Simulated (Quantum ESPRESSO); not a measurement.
# Grüneisen parameters and expansion of CdF2 (Fm-3m), part 4 of 9

Wanted: mode Grüneisen parameters of CdF2 and a free-energy fit over volumes.

Quantum ESPRESSO 7.5; DFT LDA, scalar-relativistic, plane waves, GBRV ultrasoft pseudopotentials.

So far. Step 3 (Relaxation): After the last step pw.x solved the final cell once more on a basis chosen for it, which moves the energy without moving the atoms. Step 4 (Self-consistent run): On a basis chosen for the relaxed cell the pressure is 0.078 GPa, small enough for phonons.

## (5) Zone-centre response

In a polar crystal the Born charges and ε∞ give the long-range dipole term that a finite supercell misses. They are those of this k-mesh and were not tested on a denser one; where the gap is small they converge slowly, and the LO modes with them.

File ph.in:

```
phonons
&INPUTPH
  prefix = 'x'
  outdir = './tmp'
  fildyn = 'x.dyn'
  tr2_ph = 1.0d-18
  epsil  = .true.
/
0.000000000 0.000000000 0.000000000
```

File scf.in:

```
&CONTROL
  calculation = 'scf'
  prefix      = 'x'
  outdir      = './tmp'
  pseudo_dir  = './pseudo'
  tprnfor     = .true.
  tstress     = .true.
/
&SYSTEM
  ibrav       = 0
  nat         = 3
  ntyp        = 2
  ecutwfc     = 45.0
  ecutrho     = 270.0
  occupations = 'fixed'
  nbnd        = 15
/
&ELECTRONS
  conv_thr         = 1.0d-12
  mixing_beta      = 0.7
  electron_maxstep = 100
/
ATOMIC_SPECIES
 Cd    112.4140  Cd.upf
 F      18.9984  F.upf
CELL_PARAMETERS angstrom
     0.000000000    2.653721667    2.653721667
     2.653721667    0.000000000    2.653721667
     2.653721667    2.653721667    0.000000000
ATOMIC_POSITIONS crystal
 Cd     0.000000000   0.000000000   0.000000000
 F      0.250000000   0.250000000   0.250000000
 F      0.750000000   0.750000000   0.750000000
K_POINTS automatic
 8 8 8 0 0 0
```

Run with:

```sh
OMP_NUM_THREADS=1 mpirun -n 8 ph.x -nk 8 -in ph.in > ph.out
```

Log:

```text
[banner, memory and clock lines left out]
Program PHONON v.7.5

     ./tmp/x.save/

     IMPORTANT: XC functional enforced from input :
     Exchange-correlation= PZ
                           (   1   1   0   0   0   0   0)
     Any further DFT definition will be discarded
     Please, verify this is what you really want

     G-vector sticks info

     negative rho (up, down):  2.076E-02 0.000E+00
     Reading collected, re-writing distributed wavefunctions in ./tmp/

     Number and degeneracy of irreps per q-point
       N         xq(1)         xq(2)         xq(3)   N irreps
       1   0.000000000   0.000000000   0.000000000       3
        3   3   3

     Calculation of q =    0.0000000   0.0000000   0.0000000

     phonons

     bravais-lattice index     =            0
     lattice parameter (alat)  =       7.0920  a.u.
     unit-cell volume          =     252.2277 (a.u.)^3
     number of atoms/cell      =            3
     number of atomic types    =            2
     kinetic-energy cut-off    =      45.0000  Ry
     charge density cut-off    =     270.0000  Ry
     convergence threshold     =      1.0E-18
     beta                      =       0.7000
     number of iterations used =            4
     Exchange-correlation= PZ
                           (   1   1   0   0   0   0   0)

     celldm(1)=    7.09201  celldm(2)=    0.00000  celldm(3)=    0.00000
     celldm(4)=    0.00000  celldm(5)=    0.00000  celldm(6)=    0.00000

     crystal axes: (cart. coord. in units of alat)
               a(1) = (  0.0000  0.7071  0.7071 )
               a(2) = (  0.7071  0.0000  0.7071 )
               a(3) = (  0.7071  0.7071  0.0000 )

     reciprocal axes: (cart. coord. in units 2 pi/alat)
               b(1) = ( -0.7071  0.7071  0.7071 )
               b(2) = (  0.7071 -0.7071  0.7071 )
               b(3) = (  0.7071  0.7071 -0.7071 )

     Atoms inside the unit cell:

     Cartesian axes

     site n.  atom      mass           positions (alat units)
        1  Cd    112.4140   tau(    1) = (    0.00000    0.00000    0.00000  )
        2  F      18.9984   tau(    2) = (    0.35355    0.35355    0.35355  )
        3  F      18.9984   tau(    3) = (    1.06066    1.06066    1.06066  )

     Computing dynamical matrix for
                    q = (   0.0000000   0.0000000   0.0000000 )

     49 Sym.Ops. (with q -> -q+G )

     G cutoff =  343.9874  (  18883 G-vectors)     FFT grid: ( 40, 40, 40)
     G cutoff =  229.3249  (  10177 G-vectors)  smooth grid: ( 32, 32, 32)
     number of k points=    29
                       cart. coord. in units 2pi/alat
        k(    1) = (   0.0000000   0.0000000   0.0000000), wk =   0.0039062
        k(    2) = (   0.0883883   0.0883883  -0.0883883), wk =   0.0312500
        k(    3) = (   0.1767767   0.1767767  -0.1767767), wk =   0.0312500
        k(    4) = (   0.2651650   0.2651650  -0.2651650), wk =   0.0312500
        k(    5) = (  -0.3535534  -0.3535534   0.3535534), wk =   0.0156250
        k(    6) = (   0.1767767   0.0000000   0.0000000), wk =   0.0234375
        k(    7) = (   0.2651650   0.0883883  -0.0883883), wk =   0.0937500
        k(    8) = (   0.3535534   0.1767767  -0.1767767), wk =   0.0937500
        k(    9) = (  -0.2651650  -0.4419417   0.4419417), wk =   0.0937500
        k(   10) = (  -0.1767767  -0.3535534   0.3535534), wk =   0.0937500
        k(   11) = (  -0.0883883  -0.2651650   0.2651650), wk =   0.0937500
        k(   12) = (   0.0000000  -0.1767767   0.1767767), wk =   0.0468750
        k(   13) = (   0.3535534   0.0000000   0.0000000), wk =   0.0234375
        k(   14) = (   0.4419417   0.0883883  -0.0883883), wk =   0.0937500
        k(   15) = (  -0.1767767  -0.5303301   0.5303301), wk =   0.0937500
        k(   16) = (  -0.0883883  -0.4419417   0.4419417), wk =   0.0937500
[...]
k(   22) = (   0.3535534   0.1767767   0.0000000), wk =   0.0937500
        k(   23) = (  -0.2651650  -0.4419417   0.6187184), wk =   0.1875000
        k(   24) = (  -0.1767767  -0.3535534   0.5303301), wk =   0.0937500
        k(   25) = (  -0.1767767  -0.5303301   0.7071068), wk =   0.0937500
        k(   26) = (  -0.0883883  -0.4419417   0.6187184), wk =   0.1875000
        k(   27) = (   0.0000000  -0.3535534   0.5303301), wk =   0.0937500
        k(   28) = (  -0.7071068   0.1767767  -0.0000000), wk =   0.0468750
        k(   29) = (  -0.7071068   0.3535534   0.0000000), wk =   0.0234375

     PseudoPot. # 1 for Cd read from file:
     ./pseudo/Cd.upf
     Pseudo is Ultrasoft + core correction, Zval = 12.0
     Using radial grid of  889 points,  6 beta functions with:
                l(1) =   0
                l(2) =   0
                l(3) =   1
                l(4) =   1
                l(5) =   2
                l(6) =   2
     Q(r) pseudized with  6 coefficients,  rinner =    1.000   1.000   1.000
                                                       1.000   1.000

     PseudoPot. # 2 for F  read from file:
     ./pseudo/F.upf
     Pseudo is Ultrasoft, Zval =  7.0
     Using radial grid of  799 points,  4 beta functions with:
                l(1) =   0
                l(2) =   0
                l(3) =   1
                l(4) =   1
     Q(r) pseudized with  8 coefficients,  rinner =    0.950   0.950   0.950

     Mode symmetry, O_h (m-3m)  point group:

     Electric field:
     Dielectric constant
     Born effective charges as d Force / d E

     Atomic displacements:
     There are    3 irreducible representations

     Representation     1      3 modes -  To be done

     Representation     2      3 modes -  To be done

     Representation     3      3 modes -  To be done

     Alpha used in Ewald sum =   2.6000

     negative rho (up, down):  2.076E-02 0.000E+00

     Electric Fields Calculation

      thresh= 1.000E-02 alpha_mix =  0.700 |ddv_scf|^2 =  2.855E-08

      thresh= 1.690E-05 alpha_mix =  0.700 |ddv_scf|^2 =  1.671E-09

      thresh= 4.088E-06 alpha_mix =  0.700 |ddv_scf|^2 =  4.015E-11

      thresh= 6.336E-07 alpha_mix =  0.700 |ddv_scf|^2 =  4.318E-13

      thresh= 6.571E-08 alpha_mix =  0.700 |ddv_scf|^2 =  5.443E-15

      thresh= 7.378E-09 alpha_mix =  0.700 |ddv_scf|^2 =  2.391E-17

      thresh= 4.889E-10 alpha_mix =  0.700 |ddv_scf|^2 =  6.057E-19

     End of electric fields calculation

          Dielectric constant in cartesian axis

          (       2.927301149      -0.000000000      -0.000000000 )
          (      -0.000000000       2.927301149      -0.000000000 )
          (      -0.000000000       0.000000000       2.927301149 )

          Effective charges (d Force / dE) in cartesian axis without acoustic sum rule applied (asr)

           atom    1  Cd    Mean Z*:        2.44856
      Ex  (        2.44856        0.00000        0.00000 )
      Ey  (        0.00000        2.44856        0.00000 )
      Ez  (        0.00000        0.00000        2.44856 )
           atom    2  F     Mean Z*:       -1.22381
      Ex  (       -1.22381        0.00000        0.00000 )
      Ey  (        0.00000       -1.22381        0.00000 )
      Ez  (        0.00000       -0.00000       -1.22381 )
           atom    3  F     Mean Z*:       -1.22381
      Ex  (       -1.22381        0.00000        0.00000 )
      Ey  (        0.00000       -1.22381        0.00000 )
      Ez  (        0.00000        0.00000       -1.22381 )

          Effective charges Sum: Mean:        0.00095
              0.00095        0.00000        0.00000
              0.00000        0.00095        0.00000
              0.00000        0.00000        0.00095

          Effective charges (d Force / dE) in cartesian axis with asr applied:
           atom    1  Cd    Mean Z*:        2.44824
      E*x (        2.44824       -0.00000        0.00000 )
      E*y (        0.00000        2.44824       -0.00000 )
      E*z (       -0.00000       -0.00000        2.44824 )
           atom    2  F     Mean Z*:       -1.22412
      E*x (       -1.22412        0.00000        0.00000 )
      E*y (        0.00000       -1.22412       -0.00000 )
      E*z (        0.00000       -0.00000       -1.22412 )
           atom    3  F     Mean Z*:       -1.22412
      E*x (       -1.22412       -0.00000       -0.00000 )
      E*y (       -0.00000       -1.22412        0.00000 )
      E*z (       -0.00000        0.00000       -1.22412 )

     Representation #   1 modes #   1   2   3

     Self-consistent Calculation

      thresh= 1.000E-02 alpha_mix =  0.700 |ddv_scf|^2 =  1.253E-06

      thresh= 1.119E-04 alpha_mix =  0.700 |ddv_scf|^2 =  3.636E-09

      thresh= 6.030E-06 alpha_mix =  0.700 |ddv_scf|^2 =  2.201E-11

      thresh= 4.692E-07 alpha_mix =  0.700 |ddv_scf|^2 =  7.817E-14

      thresh= 2.796E-08 alpha_mix =  0.700 |ddv_scf|^2 =  1.673E-16

      thresh= 1.293E-09 alpha_mix =  0.700 |ddv_scf|^2 =  5.643E-18

      thresh= 2.376E-10 alpha_mix =  0.700 |ddv_scf|^2 =  1.024E-20

     End of self-consistent calculation

     Convergence has been achieved

     Representation #   2 modes #   4   5   6

     Self-consistent Calculation

      thresh= 1.000E-02 alpha_mix =  0.700 |ddv_scf|^2 =  7.050E-07

      thresh= 8.397E-05 alpha_mix =  0.700 |ddv_scf|^2 =  5.636E-09

[...]
thresh= 1.487E-10 alpha_mix =  0.700 |ddv_scf|^2 =  2.159E-21

     End of self-consistent calculation

     Convergence has been achieved

     Representation #   3 modes #   7   8   9

     Self-consistent Calculation

      thresh= 1.000E-02 alpha_mix =  0.700 |ddv_scf|^2 =  1.717E-06

      thresh= 1.310E-04 alpha_mix =  0.700 |ddv_scf|^2 =  1.452E-07

      thresh= 3.810E-05 alpha_mix =  0.700 |ddv_scf|^2 =  6.950E-11

      thresh= 8.337E-07 alpha_mix =  0.700 |ddv_scf|^2 =  1.840E-12

      thresh= 1.356E-07 alpha_mix =  0.700 |ddv_scf|^2 =  3.557E-15

      thresh= 5.964E-09 alpha_mix =  0.700 |ddv_scf|^2 =  7.092E-17

      thresh= 8.421E-10 alpha_mix =  0.700 |ddv_scf|^2 =  1.757E-19

     End of self-consistent calculation

     Convergence has been achieved

     Number of q in the star =    1
     List of q in the star:
          1   0.000000000   0.000000000   0.000000000

          Dielectric constant in cartesian axis

          (       2.927301149      -0.000000000      -0.000000000 )
          (      -0.000000000       2.927301149      -0.000000000 )
          (      -0.000000000       0.000000000       2.927301149 )

          Effective charges (d Force / dE) in cartesian axis without acoustic sum rule applied (asr)

           atom    1  Cd    Mean Z*:        2.44856
      Ex  (        2.44856        0.00000        0.00000 )
      Ey  (        0.00000        2.44856        0.00000 )
      Ez  (        0.00000        0.00000        2.44856 )
           atom    2  F     Mean Z*:       -1.22381
      Ex  (       -1.22381        0.00000        0.00000 )
      Ey  (        0.00000       -1.22381        0.00000 )
      Ez  (        0.00000       -0.00000       -1.22381 )
           atom    3  F     Mean Z*:       -1.22381
      Ex  (       -1.22381        0.00000        0.00000 )
      Ey  (        0.00000       -1.22381        0.00000 )
      Ez  (        0.00000        0.00000       -1.22381 )

          Effective charges Sum: Mean:        0.00095
              0.00095        0.00000        0.00000
              0.00000        0.00095        0.00000
              0.00000        0.00000        0.00095

          Effective charges (d Force / dE) in cartesian axis with asr applied:
           atom    1  Cd    Mean Z*:        2.44824
      E*x (        2.44824       -0.00000        0.00000 )
      E*y (        0.00000        2.44824       -0.00000 )
      E*z (       -0.00000       -0.00000        2.44824 )
           atom    2  F     Mean Z*:       -1.22412
      E*x (       -1.22412        0.00000        0.00000 )
      E*y (        0.00000       -1.22412       -0.00000 )
      E*z (        0.00000       -0.00000       -1.22412 )
           atom    3  F     Mean Z*:       -1.22412
      E*x (       -1.22412       -0.00000       -0.00000 )
      E*y (       -0.00000       -1.22412        0.00000 )
      E*z (       -0.00000        0.00000       -1.22412 )

     Diagonalizing the dynamical matrix

     q = (    0.000000000   0.000000000   0.000000000 )

 **************************************************************************
     freq (    1) =      -0.272309 [THz] =      -9.083265 [cm-1]
     freq (    2) =      -0.272309 [THz] =      -9.083265 [cm-1]
     freq (    3) =      -0.272309 [THz] =      -9.083265 [cm-1]
     freq (    4) =       7.179688 [THz] =     239.488625 [cm-1]
     freq (    5) =       7.179688 [THz] =     239.488625 [cm-1]
     freq (    6) =       7.179688 [THz] =     239.488625 [cm-1]
     freq (    7) =       9.532799 [THz] =     317.979933 [cm-1]
     freq (    8) =       9.532799 [THz] =     317.979933 [cm-1]
     freq (    9) =       9.532799 [THz] =     317.979933 [cm-1]
 **************************************************************************

     Mode symmetry, O_h (m-3m)  point group:

     freq (   1-   3) =         -9.1  [cm-1]   --> T_1u G_15  G_4- I
     freq (   4-   6) =        239.5  [cm-1]   --> T_1u G_15  G_4- I
     freq (   7-   9) =        318.0  [cm-1]   --> T_2g G_25' G_5+ R
```

Run time: 82 s. Hardware: 8 MPI ranks of Arm Neoverse N1, shared host; 11 min of CPU time.

ε∞:

```
2.93 0.00 0.00
0.00 2.93 0.00
0.00 0.00 2.93
```

Born charge (rows field, columns displacement), before the sum rule (e), principal values of the symmetric part by kind of site:

| atom | atoms with these values | low | middle | high | mean |
| --- | --- | --- | --- | --- | --- |
| Cd1 | 1 | 2.45 | 2.45 | 2.45 | 2.45 |
| F2 | 2 | -1.22 | -1.22 | -1.22 | -1.22 |

In full for Cd1:

```
2.45 0.00 0.00
0.00 2.45 0.00
0.00 0.00 2.45
```

The Born charges sum to zero within 9.4e-4 e; the rest is removed before use. Acoustic frequencies in this log differ from zero by the error of the sum rule, which ph.x does not impose.

[end of part 4 of 9]

[Logs are printed without paths, hosts, clocks, repeated set-up lines and the standing remarks that a program may print on its own settings, such as how far it seeks lower states.]

[Hosts, paths, dates, database ids (printed as entryN), source tags and the programs' standing remarks are cut or masked in the printed files.]

[A step with changed settings may run another functional than the one named; its input shows which.]

[Of the runs on displaced cells, only some may be shown.]
